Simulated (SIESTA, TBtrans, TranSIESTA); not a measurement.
# Green-function transport: 2 layers of BaO(001) between Ca(100) leads (relaxed at zero bias, lead layers held), part 5 of 5

How does 2 layers of BaO(001) between Ca(100) leads (relaxed at zero bias, lead layers held) carry current as the voltage rises? The current runs along the third cell vector; the first and last atoms are layers of the leads.

SIESTA 5.4.2, TranSIESTA 5.4.2 and TBtrans 5.4.2; LDA, numerical atomic orbitals (SZP), PseudoDojo norm-conserving files converted to PSML; Green functions with half-infinite leads (the session's first sound run).

So far, transmission at the Fermi level: step 5 (transmission at zero bias) 0.0868; step 7 (bias -0.3 V) 0.0645; step 9 (bias -0.6 V) 0.0374; step 12 (bias -0.9 V) 0.0327.

## 15. The junction at zero bias

This step: LDA, numerical atomic orbitals (SZP), PseudoDojo norm-conserving files converted to PSML; open system by non-equilibrium Green functions (TranSIESTA 5.4.2).

Changed here: eta 0.1 eV.

The input, DEV.fdf:

```
SystemLabel DEV
NumberOfAtoms 16
NumberOfSpecies 3
%block ChemicalSpeciesLabel
  1 20 Ca
  2 8 O
  3 56 Ba
%endblock ChemicalSpeciesLabel
LatticeConstant 1.0 Ang
%block LatticeVectors
  3.903229 0.000000 0.000000
  0.000000 3.903229 0.000000
  0.000000 0.000000 37.960000
%endblock LatticeVectors
AtomicCoordinatesFormat Ang
%block AtomicCoordinatesAndAtomicSpecies
  0.000000 0.000000 1.380000 1
  1.951615 1.951615 4.140000 1
  0.000000 0.000000 6.900000 1
  1.951615 1.951615 9.660000 1
  0.000001 0.000001 12.340632 1
  1.951615 1.951615 14.937887 1
  1.951615 1.951615 17.592874 2
  0.000001 0.000001 17.577664 3
  -0.000000 -0.000000 20.368214 2
  1.951614 1.951614 20.380376 3
  0.000001 0.000001 23.022227 1
  1.951615 1.951615 25.619849 1
  0.000000 0.000000 28.300000 1
  1.951615 1.951615 31.060000 1
  0.000000 0.000000 33.820000 1
  1.951615 1.951615 36.580000 1
%endblock AtomicCoordinatesAndAtomicSpecies
XC.Functional LDA
XC.Authors PW92
PAO.BasisSize SZP
PAO.EnergyShift 0.01 Ry
PAO.SplitNorm 0.15
Mesh.Cutoff 300 Ry
ElectronicTemperature 300 K
Spin non-polarized
MaxSCFIterations 50
SCF.MustConverge true
SCF.DM.Tolerance 0.002
SCF.H.Tolerance 0.03 eV
TS.SCF.DM.Tolerance 0.0001
TS.SCF.H.Tolerance 2.205e-04 Ry
SCF.Mixer.Method Pulay
SCF.Mixer.Weight 0.05
SCF.Mixer.History 10
WriteMullikenPop 1
%block kgrid.MonkhorstPack
  8 0 0 0.0
  0 8 0 0.0
  0 0 2 0.0
%endblock kgrid.MonkhorstPack
%block TS.Elecs
  Left
  Right
%endblock TS.Elecs
%block TS.Elec.Left
  HS ELEC.TSHS
  DM-init bulk
  chemical-potential Left
  semi-inf-direction -A3
  electrode-position 1
  bulk true
  Eta 0.1 eV
  Out-of-core true
  tbt.Out-of-core false
%endblock TS.Elec.Left
%block TS.Elec.Right
  HS ELEC.TSHS
  DM-init bulk
  chemical-potential Right
  semi-inf-direction +A3
  electrode-position end -1
  bulk true
  Eta 0.1 eV
  Out-of-core true
  tbt.Out-of-core false
%endblock TS.Elec.Right
%block TS.ChemPots
  Left
  Right
%endblock TS.ChemPots
%block TS.ChemPot.Left
  mu V/2
  contour.eq
    begin
      C-Left
      T-Left
    end
%endblock TS.ChemPot.Left
%block TS.Contour.C-Left
  part circle
  from -70.0 eV + V/2 to -10 kT + V/2
  points 40
  method g-legendre
%endblock TS.Contour.C-Left
%block TS.Contour.T-Left
  part tail
  from prev to inf
  points 10
  method g-fermi
%endblock TS.Contour.T-Left
%block TS.ChemPot.Right
  mu -V/2
  contour.eq
    begin
      C-Right
      T-Right
    end
%endblock TS.ChemPot.Right
%block TS.Contour.C-Right
  part circle
  from -70.0 eV - V/2 to -10 kT - V/2
  points 40
  method g-legendre
%endblock TS.Contour.C-Right
%block TS.Contour.T-Right
  part tail
  from prev to inf
  points 10
  method g-fermi
%endblock TS.Contour.T-Right
TS.Elecs.Neglect.Principal true
TS.Contours.Eq.Pole 2.5 eV
%block TS.Contours.nEq
  neq
%endblock TS.Contours.nEq
%block TS.Contour.nEq.neq
  part line
  from -|V|/2 - 5 kT to |V|/2 + 5 kT
  delta 0.02 eV
  method mid-rule
%endblock TS.Contour.nEq.neq
Diag.ParallelOverK true
SaveElectrostaticPotential true
DM.UseSaveDM true
SolutionMethod transiesta
TS.Voltage 0 eV
TS.SCF.dQ.Converge false
TS.Contours.nEq.Eta 0.005 eV
```

Run with:

```sh
OMP_NUM_THREADS=1 mpirun -n 4 siesta DEV.fdf > main.v0.scf0.out
```

What it wrote:

```text
[set-up: chosen lines alone; mixer, timer, moment and ruler lines and repeats of a warning are left out throughout]
                           *  WELCOME TO SIESTA  *
reinit: Reading from file DEV.fdf
reinit: System Label: DEV
Semicore shell(s) with  8 electrons included in the valence for Ca
Semicore shell(s) with  8 electrons included in the valence for Ba
# WARNING: This information might be incomplete!
siesta: System type = bulk
initatomlists: Number of atoms, orbitals, and projectors:     16   130   278
redata: Spin configuration                          = none
redata: Mesh Cutoff                                 =   300.0000 Ry
redata: Max. number of SCF Iter                     =       50
Total number of electrons:   152.000000
siesta: k-grid: Number of k-points = 77
Electrode: Left has very few k-points in the semi-infinite direction, at least 20 is recommended.
ts: Voltage                                         =    0.0000 Volts
ts: Electronic temperature                          =  300.000000 K
ts: Solution method                                 =    BTD
ts:           >> Electrodes <<
ts: >> Left
ts:   Semi-infinite direction for electrode         = negative wrt. E3
ts:   Chemical shift                                =    0.000000 eV
ts:   Electronic temperature                        =  300.000000 K
ts:   Bulk H, S in electrode region                 =    T
ts: >> Right
ts:   Semi-infinite direction for electrode         = positive wrt. E3
ts:   Chemical shift                                =    0.000000 eV
ts:   Electronic temperature                        =  300.000000 K
ts:   Bulk H, S in electrode region                 =    T
ts:            >> Residual contour <<
ts:    Number of poles                              =   16
ts:          >> Equilibrium contour <<
 Left principal cell is perfect!
 Right principal cell is perfect!
Attempting to read DM, EDM from TSDE file... Failed...
Attempting to read DM from file... Failed...
transiesta: Initialization run using siesta
InitMesh: MESH = 48 x 48 x 400 = 921600
InitMesh: Mesh cutoff (required, used) =   300.000   306.881 Ry
[...]
iscf     Eharris(eV)        E_KS(eV)     FreeEng(eV)     dDmax    Ef(eV) dHmax(eV)
   scf:    1   -14947.233732   -15022.597616   -15022.610197  1.657642 -3.058687 34.207469
   scf:    2   -14986.312470   -15015.712659   -15015.721450  0.095304 -2.737543 46.010463
   scf:    3   -15027.022273   -15028.324397   -15028.337778  0.079839 -3.088004 17.773139
   scf:    4   -15036.721525   -15032.855223   -15032.870472  0.142031 -3.119947 14.337552
   scf:    5   -15037.740585   -15037.082751   -15037.095771  0.317924 -3.095319 11.444966
   scf:    6   -15036.250340   -15037.004295   -15037.017769  0.068421 -3.132711  5.205758
   scf:    7   -15034.097074   -15036.017409   -15036.030796  0.046531 -3.216603 13.116079
   scf:    8   -14868.068688   -14985.242158   -14985.255968  0.865043 -3.107083 82.204062
   scf:    9   -15035.749960   -15013.310690   -15013.321364  0.105418 -3.207866 52.674187
   scf:   10   -14391.574687   -14769.252916   -14769.287275  0.556446 -2.879205198.646359
   scf:   11   -15096.456814   -14967.509958   -14967.527054  0.395210 -3.120167 91.016076
   scf:   12   -14973.482229   -14970.572350   -14970.589608  0.075283 -3.151551 86.538430
   scf:   13   -15061.212262   -15034.793174   -15034.806427  0.534577 -3.338847 18.729637
   scf:   14   -15037.623929   -15036.408603   -15036.420914  0.080720 -3.318662 16.255642
   scf:   15   -15033.409742   -15035.084879   -15035.096493  0.035538 -3.280973 23.409859
   scf:   16   -15035.210459   -15035.149821   -15035.161322  0.010522 -3.277165 23.259300
   scf:   17   -15037.056141   -15036.156808   -15036.168366  0.009400 -3.288491 18.837942
   scf:   18   -15035.992284   -15036.074986   -15036.086537  0.000900 -3.287442 19.233483
   scf:   19   -15035.934287   -15036.004915   -15036.016470  0.001189 -3.286789 19.555675
   scf:   20   -15036.109536   -15036.057407   -15036.068937  0.001329 -3.286146 19.331544
   scf:   21   -15038.100971   -15037.224938   -15037.237043  0.014736 -3.311411 12.155661
   scf:   22   -15037.778605   -15037.527985   -15037.540572  0.006310 -3.320975  9.114056
   scf:   23   -15038.206179   -15038.126998   -15038.139876  0.040454 -3.341388  0.957711
   scf:   24   -15038.147614   -15038.144169   -15038.156662  0.014597 -3.335001  0.137485
[... further lines left out ...]
ts-q:    71.548    39.531     0.468    39.531     0.467  0.143E-01
ts-scf:    4   -18552.484988   -18552.635737   -18552.635737  0.003255 -3.328218  0.184328
ts-q:    71.559    39.531     0.465    39.531     0.465  0.212E-01
ts-scf:    5   -18552.695463   -18552.666025   -18552.666025  0.003142 -3.328218  0.174421
ts-q:    71.547    39.531     0.457    39.531     0.456 -0.882E-02
ts-scf:    6   -18552.278010   -18552.478470   -18552.478470  0.002833 -3.328218  0.328357
ts-q:    71.518    39.531     0.434    39.531     0.435 -0.813E-01
ts-scf:    7   -18551.464322   -18552.013999   -18552.013999  0.006492 -3.328218  1.406156
ts-q:    71.536    39.531     0.449    39.531     0.450 -0.336E-01
ts-scf:    8   -18552.728196   -18552.362269   -18552.362269  0.004308 -3.328218  0.664057
ts-q:    71.552    39.531     0.457    39.531     0.457 -0.313E-02
ts-scf:    9   -18552.786582   -18552.572159   -18552.572159  0.002861 -3.328218  0.178435
ts-q:    71.528    39.531     0.465    39.531     0.465 -0.101E-01
ts-scf:   10   -18552.674440   -18552.625945   -18552.625945  0.003081 -3.328218  0.491106
ts-q:    71.544    39.531     0.467    39.531     0.467  0.864E-02
ts-scf:   11   -18552.809275   -18552.716101   -18552.716101  0.002446 -3.328218  0.140560
ts-q:    71.556    39.531     0.463    39.531     0.463  0.134E-01
ts-scf:   12   -18552.677795   -18552.696914   -18552.696914  0.001528 -3.328218  0.096104
ts-q:    71.552    39.531     0.464    39.531     0.464  0.107E-01
ts-scf:   13   -18552.683705   -18552.690551   -18552.690551  0.000469 -3.328218  0.027313
ts-q:    71.552    39.531     0.463    39.531     0.463  0.905E-02
ts-scf:   14   -18552.665713   -18552.678282   -18552.678282  0.000140 -3.328218  0.002373
ts-q:    71.552    39.531     0.463    39.531     0.463  0.891E-02
ts-scf:   15   -18552.674879   -18552.676593   -18552.676593  0.000019 -3.328218  0.000213
SCF Convergence by DM+H criterion
max |DM_out - DM_in|         :     0.0000193964
max |H_out - H_in|      (eV) :     0.0002132222
     Q(TS) - Q(dev)          :     0.0089077784
SCF cycle converged after 15 iterations
[...]
siesta: E_KS(eV) =           -15038.2768
[...]
Max    1.051743    constrained
[...]
Max    1.051743    constrained
[...]
transiesta: Charge distribution, target =    152.00000
Total charge                  [Q]  :    152.00891
Device                        [D]  :     71.55159
Left                          [E1] :    39.53115
Left                 / device [C1] :     0.46309
Right                         [E2] :    39.53115
Right                / device [C2] :     0.46308
Other                         [O]  :      0.46885
Excess charge                [dQ]  :  8.90778E-03
[...]
siesta: Final energy (eV):
siesta:  Band Struct. =   -3763.037571
siesta:       Kinetic =    5225.094816
siesta:       Hartree =    5867.299314
siesta:         Edftu =       0.000000
siesta:       Eso     =       0.000000
siesta:    Ext. field =       0.000000
siesta:         Exch. =   -2631.551183
siesta:         Corr. =    -301.737862
siesta:     Bulk bias =       0.000000
siesta:   Exch.-corr. =   -2933.289045
siesta:  Ion-electron =  -17959.374894
siesta:       Ion-ion =   -5238.007007
siesta:       Ekinion =       0.000000
siesta: D3 dispersion =       0.000000
siesta:         Total =  -15038.276816
ts:         E-dN  =       0.000000
ts:     Band Stru =   -1607.419412
ts:       Kinetic =    2411.134455
ts:      Ion-elec =  -18659.814310
ts:         Total =  -18552.676593
siesta:         Fermi =      -3.328218
siesta: Atomic forces (eV/Ang):
siesta:      1    0.000001    0.000001   -0.000067
siesta:      2   -0.000001   -0.000001   -0.000979
siesta:      3    0.000001    0.000001   -0.043361
siesta:      4   -0.000001   -0.000001    0.465640
siesta:      5   -0.000000   -0.000000   -0.396533
siesta:      6    0.000001    0.000001   -0.400670
siesta:      7    0.000002    0.000002   -0.227498
siesta:      8   -0.000004   -0.000005   -1.038658
siesta:      9   -0.000001   -0.000001    0.219181
siesta:     10    0.000007    0.000006    1.051743
siesta:     11   -0.000003   -0.000002    0.395632
siesta:     12   -0.000000    0.000000    0.397942
siesta:     13    0.000001    0.000001   -0.467427
siesta:     14   -0.000001   -0.000001    0.043678
siesta:     15    0.000001    0.000001    0.000987
siesta:     16   -0.000001   -0.000001    0.000075
siesta: ----------------------------------------
siesta:    Tot    0.000001    0.000001   -0.000315
[...]
WARNING: BASIS_ENTHALPY and BASIS_HARRIS_ENTHALPY files are deprecated. They will be removed in future releases.
[...]
Mulliken Atomic Populations:
Atom #   charge [q] valence [e]  Species
     1    -0.000000   10.000000  Ca
     2     0.000000   10.000000  Ca
     3    -0.000566   10.000566  Ca
     4     0.003446    9.996554  Ca
     5     0.117687    9.882313  Ca
     6    -0.205026   10.205026  Ca
     7    -0.597857    6.597857  O
     8     0.676970    9.323030  Ba
     9    -0.597579    6.597579  O
    10     0.677741    9.322259  Ba
    11    -0.203922   10.203922  Ca
    12     0.117313    9.882687  Ca
    13     0.003452    9.996548  Ca
    14    -0.000566   10.000566  Ca
    15    -0.000000   10.000000  Ca
    16     0.000000   10.000000  Ca
--------------------
 Total    -0.008908
[...]
Job completed
Job completed
```

Run time: 40 s. Hardware: 4 MPI ranks of Arm Neoverse V1, shared host; peak memory 1 GiB.

The run finished. A setting was moved off its sound value on purpose, so it serves as a test and not as the result.

The fault put into the input: a broadening of tenths of an eV (eta = 0.1).

So wide a broadening smears band edges and lets current leak through gaps; 1e-4 eV or less serves.

## 16. Transmission at zero bias, case eta 0.1 eV

This step: LDA, numerical atomic orbitals (SZP), PseudoDojo norm-conserving files converted to PSML; open system by non-equilibrium Green functions (TBtrans 5.4.2).

The input, TBT.fdf:

```
TS.Voltage 0 eV
%block TBT.k
  14 0 0 0.0
  0 14 0 0.0
  0 0 1 0.0
%endblock TBT.k
%block TBT.Contour.line
  from -1.02 eV to 1.02 eV
  delta 0.04 eV
  method mid-rule
%endblock TBT.Contour.line
TBT.T.Bulk true
TBT.DOS.Gf true
TBT.T.Eig 0
TBT.Elecs.Eta 0.1 eV
%include DEV.fdf
```

Run with:

```sh
OMP_NUM_THREADS=1 mpirun -n 4 tbtrans TBT.fdf > main.v0.tbt0.out
```

What it wrote:

```text
[set-up: chosen lines alone; mixer, timer, moment and ruler lines and repeats of a warning are left out throughout]
                           *  WELCOME TO TBtrans  *
reinit: Reading from file TBT.fdf
reinit: System Label: DEV
tbt: Number of transport k-points = 100
tbt: Electronic temperature (reference)             =  300.0000 K
tbt: No applied bias
tbt:           >> Electrodes <<
tbt: >> Left
tbt:   Chemical shift                               =    0.000000 eV
tbt:   Electronic temperature                       =  300.000000 K
tbt:   Electrode self-energy imaginary Eta          =  0.1000E+00 eV
tbt: >> Right
tbt:   Chemical shift                               =    0.000000 eV
tbt:   Electronic temperature                       =  300.000000 K
tbt:   Electrode self-energy imaginary Eta          =  0.1000E+00 eV
ts:              >> TBtrans contour <<
 Left principal cell is perfect!
 Right principal cell is perfect!
Region (8): [A]-device
  [ 5 -- 12 ]
  [ 1 -- 4 ]
  [ 13 -- 16 ]
  [ 8 -- 12 ]
Region (2): [TRI] device region
tbt: [memory] sum of electrode and sparse: 1.086 MB
tbt: Estimated file size of DEV.TBT.nc: 2.594 MB
[...]
Currents (ensure entire Fermi function window):
Left -> Right, V [V] / I [A]:  0.00000     V /  0.00000     A
Left -> Right, V [V] / P [W]:  0.00000     V /  0.00000     W
```

The job ended after 5.6 s (4 MPI ranks; peak memory 0.2 GiB).

The run finished; it serves as a test, and its numbers are not taken as the result.

The two runs compared:

```csv
quantity,this run,sound run,difference
transmission at the Fermi level,0.092497,0.086840,0.00566
open channels of the lead,0.82123,1.2937,-0.472
conductance (G₀),0.093896,0.088089,0.00581
conductance per area (S/m²),4.775e13,4.480e13,3.0e12
```

One result that differs is the open channels of the lead, 0.821 against 1.29.

## 17. Outcome

* conductance, first run: 0.0881 G₀
* largest force component left on a free atom in the relaxation shown, at its settings: 0.0466 eV/Å
* current at -0.9 V, first run: -2.95 μA

In words: The junction conducts 0.0881 G0 at zero bias and carries -2.95 μA at -0.9 V. The junction passes 6.7 % of what the lead's channels allow. At -0.9 V the self-consistent current is 0.54 times what the zero-bias transmission gives. At -0.9 V, 90 % of the bias drops between the leads' faces. The transverse mesh and the energy step were not refined, so the conductance is not shown to be converged. TranSIESTA warns that the electrodes have fewer than the 20 k-points along the current that it recommends. The barrier is strained to the lead's lattice, with one termination and registry; semilocal functionals give it too small a gap. Of the session's 16 records, 3 are not shown: repeated electrode runs and relaxations, cycles of the same form as earlier ones, some side tests of settings, or summaries that rest on unsound runs.

[Logs are printed without paths, hosts, clocks, repeated set-up lines and the standing remarks that a program may print on its own settings, such as how far it seeks lower states.]

[Hosts, paths, dates, database ids (printed as entryN), source tags and the programs' standing remarks are cut or masked in the printed files.]

[The hand estimate by Mott's formula is printed only where it lies within 25 % of the full integral.]
